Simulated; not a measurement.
# H-type MoS2 bilayer (3R stacking) in a perpendicular field, part 3 of 3

Aim: how the H-type MoS2 bilayer (3R stacking) screens a field along its normal, and what the field does to its bands. A positive field points along +c.

Plane-wave DFT, PBE-D3(BJ), built-in PAW.

So far, gap along the path (eV): step 3 (single point, field 0, start network) 1.19; step 5 (field -0.05 V/Å) 1.17; step 6 (field 0.1 V/Å) 1.21; step 7 (field -0.1 V/Å) 1.14; step 8 (field 0.2 V/Å) 1.18.

**9. Atoms held, field -0.2 V/Å**

input.yaml

```yaml
crystal:
  lattice:
    - [3.1535064682, 0.0, 0.0]
    - [-1.5767532341, 2.7310167125, 0.0]
    - [0.0, 0.0, 27.1527471393]
  atoms:
    - { symbol: S, position: [0.3333333333, 0.6666666667, 0.3314581745] }
    - { symbol: Mo, position: [0.0, 0.0, 0.3891937417] }
    - { symbol: S, position: [0.3333333333, 0.6666666667, 0.4467797904] }
    - { symbol: S, position: [0.6666666667, 0.3333333333, 0.5532100564] }
    - { symbol: Mo, position: [0.3333333333, 0.6666666667, 0.6108397735] }
    - { symbol: S, position: [0.6666666667, 0.3333333333, 0.6685418255] }
kpoints:
  mp_grid: { grid: [18, 18, 1] }
  band_path:
    path: [[0, 0, 0], [0.5, 0, 0], [0.33333333, 0.33333333, 0], [0, 0, 0]]
    npoints: 16
hamiltonian:
  xc: pbe
  dispersion: d3bj
scf:
  occupations: { method: fermi_dirac, width: 0.02585 }
  convergence: { dr2_threshold: 1.0e-10 }
efield:
  axis: 3
  dipole_correction: true
  ramp_position: 0.954
  ramp_width: 0.0921
  amplitude: -0.2
output:
  write_potential: true
  write_density: true
  volumetric_format: npy
```

Command:

```
$ dft run input.yaml --threads 2 --pin off --max-ram 4096MiB --backend cpu --events-out ev --progress --plain --runs-dir out
```

Numbers of over 12 decimals in the logs are rounded to 6 here.

The log of the run:

```text
[...]
Crystal: 6 atoms, lattice volume = 233.847 Å³
Basis set: ecut = 420 eV, 4495 PW (Γ)
Bands: 32, of which v1, the nominal top of the filled ones, is band 26 counted from 1 (25 counted from 0)
Symmetry: 6 space group operations
[...]
k-points: 37 of 324 (time reversal used)
[...]
k-point 0: bands = [... 22 lower, 0.1315, 0.2125, 1.2002, 2.0341, 4.1755, 4.1755, 4.3592, 4.3592, ... 2 higher]
  k-point 1: bands = [... 22 lower, 0.0800, 0.4659, 1.1963, 1.9680, 4.1125, 4.2567, 4.2745, 4.3353, ... 2 higher]
  k-point 2: bands = [... 22 lower, 0.1613, 0.6359, 1.1597, 1.7551, 3.9664, 4.0296, 4.1932, 4.2385, ... 2 higher]
  k-point 36: bands = [... 22 lower, -0.8810, -0.5628, 1.3482, 1.5980, 3.1278, 3.3639, 4.3480, 4.4932, ... 2 higher]
[key lines of the parts left out:]
SCF converged after 15 iterations
Free energy (F): -13527.811450 eV
Fermi energy:    2.571222 eV
Dipole field:    D = -0.073090 V/Å  (p = -0.094456 e·Å, saw-weighted, corrected)
```

Wall time 52 s (2 threads of Intel Xeon at 2.50GHz (Skylake/Cascade Lake), shared host); peak memory 0.62 GiB.

The dipole is -0.0945 e·Å, -0.0982 e·Å from its value without field, and the gap 1.094 eV.

**10. Single point, field 0.3 V/Å**

Edit input.yaml of step 9 so:

```diff
@@ -26,5 +26,5 @@
   dipole_correction: true
-  ramp_position: 0.954
-  ramp_width: 0.0921
-  amplitude: -0.2
+  ramp_position: 0.9513
+  ramp_width: 0.0974
+  amplitude: 0.3
 output:
```

The log of the run:

```text
[...]
Crystal: 6 atoms, lattice volume = 233.847 Å³
Basis set: ecut = 420 eV, 4495 PW (Γ)
Bands: 32, of which v1, the nominal top of the filled ones, is band 26 counted from 1 (25 counted from 0)
Symmetry: 6 space group operations
[...]
k-points: 37 of 324 (time reversal used)
[...]
k-point 0: bands = [... 22 lower, 0.0967, 0.2052, 1.2071, 2.0247, 4.1978, 4.1978, 4.3831, 4.3831, ... 2 higher]
  k-point 1: bands = [... 22 lower, 0.0846, 0.4509, 1.2040, 1.9577, 4.1383, 4.2762, 4.3084, 4.3410, ... 2 higher]
  k-point 2: bands = [... 22 lower, 0.1719, 0.6206, 1.1707, 1.7415, 3.9828, 4.0619, 4.2102, 4.2223, ... 2 higher]
  k-point 36: bands = [... 22 lower, -0.7291, -0.6751, 1.3921, 1.5519, 3.1573, 3.3311, 4.3531, 4.5527, ... 2 higher]
[key lines of the parts left out:]
SCF converged after 15 iterations
Free energy (F): -13527.825605 eV
Fermi energy:    2.581134 eV
Dipole field:    D = 0.116925 V/Å  (p = 0.151105 e·Å, saw-weighted, corrected)
```

Wall time 52 s (2 threads); peak memory 0.62 GiB; 1.7 min of CPU time.

The dipole is 0.151 e·Å, 0.147 e·Å from its value without field, and the gap 1.133 eV.

**11. Single point, field -0.3 V/Å**

Edit input.yaml of step 10 so:

```diff
@@ -28,3 +28,3 @@
   ramp_width: 0.0974
-  amplitude: 0.3
+  amplitude: -0.3
 output:
```

The log of the run:

```text
[...]
Crystal: 6 atoms, lattice volume = 233.847 Å³
Basis set: ecut = 420 eV, 4495 PW (Γ)
Bands: 32, of which v1, the nominal top of the filled ones, is band 26 counted from 1 (25 counted from 0)
Symmetry: 6 space group operations
[...]
k-points: 37 of 324 (time reversal used)
[...]
k-point 0: bands = [... 22 lower, 0.1708, 0.2131, 1.1942, 2.0431, 4.1341, 4.1341, 4.3398, 4.3398, ... 2 higher]
  k-point 1: bands = [... 22 lower, 0.0929, 0.4765, 1.1915, 1.9775, 4.0690, 4.2171, 4.2410, 4.2977, ... 2 higher]
  k-point 2: bands = [... 22 lower, 0.1431, 0.6408, 1.1563, 1.7674, 3.9164, 4.0001, 4.1552, 4.2835, ... 2 higher]
  k-point 36: bands = [... 22 lower, -0.9234, -0.5274, 1.3054, 1.6370, 3.0851, 3.4029, 4.3048, 4.5093, ... 2 higher]
[key lines of the parts left out:]
SCF converged after 15 iterations
Free energy (F): -13527.823352 eV
Fermi energy:    2.556451 eV
Dipole field:    D = -0.111113 V/Å  (p = -0.143593 e·Å, saw-weighted, corrected)
```

Elapsed: 52 s, on 2 threads; peak memory 0.62 GiB; 99 s of CPU time.

The dipole is -0.144 e·Å, -0.147 e·Å from its value without field, and the gap 1.042 eV.

**12. Atoms held, field 0.4 V/Å**

Edit input.yaml of step 11 so:

```diff
@@ -26,5 +26,5 @@
   dipole_correction: true
-  ramp_position: 0.9513
-  ramp_width: 0.0974
-  amplitude: -0.3
+  ramp_position: 0.9171
+  ramp_width: 0.1657
+  amplitude: 0.4
 output:
```

The log of the run:

```text
[...]
Crystal: 6 atoms, lattice volume = 233.847 Å³
Basis set: ecut = 420 eV, 4495 PW (Γ)
Bands: 32, of which v1, the nominal top of the filled ones, is band 26 counted from 1 (25 counted from 0)
Symmetry: 6 space group operations
[...]
k-points: 37 of 324 (time reversal used)
[...]
k-point 0: bands = [... 22 lower, 0.1354, 0.2035, 1.2042, 2.0306, 4.1583, 4.1583, 4.3842, 4.3842, ... 2 higher]
  k-point 1: bands = [... 22 lower, 0.0762, 0.4572, 1.2025, 1.9639, 4.0957, 4.2393, 4.2794, 4.3360, ... 2 higher]
  k-point 2: bands = [... 22 lower, 0.1574, 0.6215, 1.1711, 1.7494, 3.9340, 4.0355, 4.1866, 4.2547, ... 2 higher]
  k-point 36: bands = [... 22 lower, -0.7572, -0.6351, 1.3497, 1.5908, 3.1147, 3.3699, 4.3177, 4.5916, ... 2 higher]
[key lines of the parts left out:]
SCF converged after 15 iterations
Free energy (F): -13527.843174 eV
Fermi energy:    2.565611 eV
Dipole field:    D = 0.154975 V/Å  (p = 0.200277 e·Å, saw-weighted, corrected)
```

It took 52 s on 2 threads; peak memory 0.62 GiB.

The dipole is 0.200 e·Å, 0.197 e·Å from its value without field, and the gap 1.084 eV.

**13. Single point, field -0.4 V/Å**

Edit input.yaml of step 12 so:

```diff
@@ -28,3 +28,3 @@
   ramp_width: 0.1657
-  amplitude: 0.4
+  amplitude: -0.4
 output:
```

The log of the run:

```text
[...]
Crystal: 6 atoms, lattice volume = 233.847 Å³
Basis set: ecut = 420 eV, 4495 PW (Γ)
Bands: 32, of which v1, the nominal top of the filled ones, is band 26 counted from 1 (25 counted from 0)
Symmetry: 6 space group operations
[...]
k-points: 37 of 324 (time reversal used)
[...]
k-point 0: bands = [... 22 lower, 0.2091, 0.2130, 1.1870, 2.0540, 4.0911, 4.0911, 4.3072, 4.3072, ... 2 higher]
  k-point 1: bands = [... 22 lower, 0.1312, 0.4880, 1.1862, 1.9890, 4.0241, 4.1748, 4.2015, 4.2582, ... 2 higher]
  k-point 2: bands = [... 22 lower, 0.1208, 0.6444, 1.1534, 1.7820, 3.8651, 3.9676, 4.1145, 4.3273, ... 2 higher]
  k-point 36: bands = [... 22 lower, -0.9661, -0.4922, 1.2619, 1.6749, 3.0417, 3.4409, 4.2610, 4.5197, ... 2 higher]
[key lines of the parts left out:]
SCF converged after 15 iterations
Free energy (F): -13527.840169 eV
Fermi energy:    2.541313 eV
Dipole field:    D = -0.149156 V/Å  (p = -0.192757 e·Å, saw-weighted, corrected)
```

Run time: 50 s. Hardware: 2 threads; peak memory 0.62 GiB.

The dipole is -0.193 e·Å, -0.197 e·Å from its value without field, and the gap 0.988 eV.

**14. Response, atoms held**

This step: plane-wave DFT, PBE-D3(BJ), built-in PAW; response to a field along the normal, atoms held.

The dipoles give the slope, and the difference of two potentials shows where the field is screened.

This step gave:

```yaml
equivalent_conductor_thickness_p_eps_0ae: 10.32 Å
distance_between_the_outer_atoms: 9.153 Å
```

Table of dipole of the cell by applied field:

```csv
applied field (V/Å),dipole of the cell (e·Å)
-0.400,-0.193
-0.300,-0.144
-0.200,-0.0945
-0.100,-0.0453
-0.050,-0.0208
0.000,0.00375
0.050,0.0283
0.100,0.0529
0.200,0.102
0.300,0.151
0.400,0.200
```

Local field over the applied field, running mean. From the potentials at -0.05 and 0.05 V/Å; running mean over 2.8 Å. Local field over applied field against z:

z (Å), local field over applied field and a bar:
```
        5      0.996 ##############################
        6      0.965 #############################
        7      0.802 ########################
        8      0.494 ##############
        9      0.194 #####
       10      0.056 
       11      0.046 
       12      0.122 ##
       13      0.230 ######
       14      0.237 ######
       15      0.139 ###
       16      0.051 
       17      0.048 
       18      0.160 ####
       19      0.443 ############
       20      0.760 ######################
       21      0.953 #############################
       22      0.994 ##############################
       23      0.999 ##############################
```

Electrons, planar mean, per unit field. Table of induced electron density by z:

z (Å), induced electron density (e/Å³ per V/Å) and a bar from the least value:
```
      4.5    0.00000 ###############
      5.0    0.00001 ###############
      5.5    0.00004 ###############
      6.0    0.00013 ###############
      6.5    0.00037 ################
      7.0    0.00100 ###################
      7.5    0.00232 #########################
      8.0    0.00361 ##############################
      8.5    0.00205 #######################
      9.0    0.00098 ###################
      9.5    0.00036 ################
     10.0   -0.00045 #############
     10.5    0.00008 ###############
     11.0    0.00025 ################
     11.5    0.00002 ###############
     12.0   -0.00083 ###########
     12.5   -0.00105 ##########
     13.0   -0.00196 #######
     13.5   -0.00034 #############
     14.0    0.00174 ######################
     14.5    0.00149 #####################
     15.0    0.00071 ##################
     15.5    0.00033 ################
     16.0   -0.00030 ##############
     16.5   -0.00019 ##############
     17.0    0.00032 ################
     17.5    0.00009 ###############
     18.0   -0.00105 ##########
     18.5   -0.00132 #########
     19.0   -0.00350 
     19.5   -0.00283 ###
     20.0   -0.00132 #########
     20.5   -0.00051 #############
     21.0   -0.00018 ##############
     21.5   -0.00006 ###############
     22.0   -0.00002 ###############
     22.5   -0.00001 ###############
     23.0    0.00000 ###############
```

The smaller of the gaps on the path and on the k-mesh, counted as 0 under 0.03 eV. The gap by applied field:

```csv
applied field (V/Å),gap (eV)
-0.400,0.988
-0.300,1.04
-0.200,1.09
-0.100,1.14
-0.050,1.17
0.000,1.19
0.050,1.21
0.100,1.21
0.200,1.18
0.300,1.13
0.400,1.08
```

By hand: between -0.05 and 0.05 V/Å the dipole changes by 0.04910 e·Å, a slope of 0.4910 e·Å²/V. A perfect conductor of thickness t has p = ε₀AEt, so t = 180.95 × 0.4910 / 8.612 = 10.32 Å (e/ε₀ = 180.95 V·Å, A in Å²).

The induced dipole is that of a conductor 10.32 Å thick.

**15. Summary of results**

| Item | Value |
| --- | --- |
| gap without field | 1.19 eV |
| ionisation energy, upper face | 5.34 eV |
| electron affinity, upper face | 4.15 eV |
| step between the vacuum levels | -0.0789 eV |
| equivalent conductor thickness, atoms held | 10.3 Å |

The induced dipole equals that of a perfect conductor 10.32 Å thick, while the outer atoms lie 9.15 Å apart; an out-of-plane ε follows only once a thickness t is chosen, by 1 − 1/ε = 10.32 Å / t. The two faces differ: the vacuum level above lies 0.08 eV lower than the one below. The gap goes from 1.19 eV to 0.99 eV at -0.4 V/Å. With the field reversed the gap is 1.08 eV at 0.4 V/Å. Semilocal functionals give gaps that are too small, and excitons are not included. Spin-orbit coupling is left out, which matters for the bands of elements this heavy.

[Logs are printed without paths, hosts, clocks, repeated set-up lines and the standing remarks that a program may print on its own settings, such as how far it seeks lower states.]

[Hosts, paths, dates, database ids (printed as entryN), source tags and the programs' standing remarks are cut or masked in the printed files.]

[Maps of the electrostatic potential energy from the program leave out the sawtooth potential of an applied field or a dipole correction, so their vacuum need not be flat; planar profiles and work functions include it.]
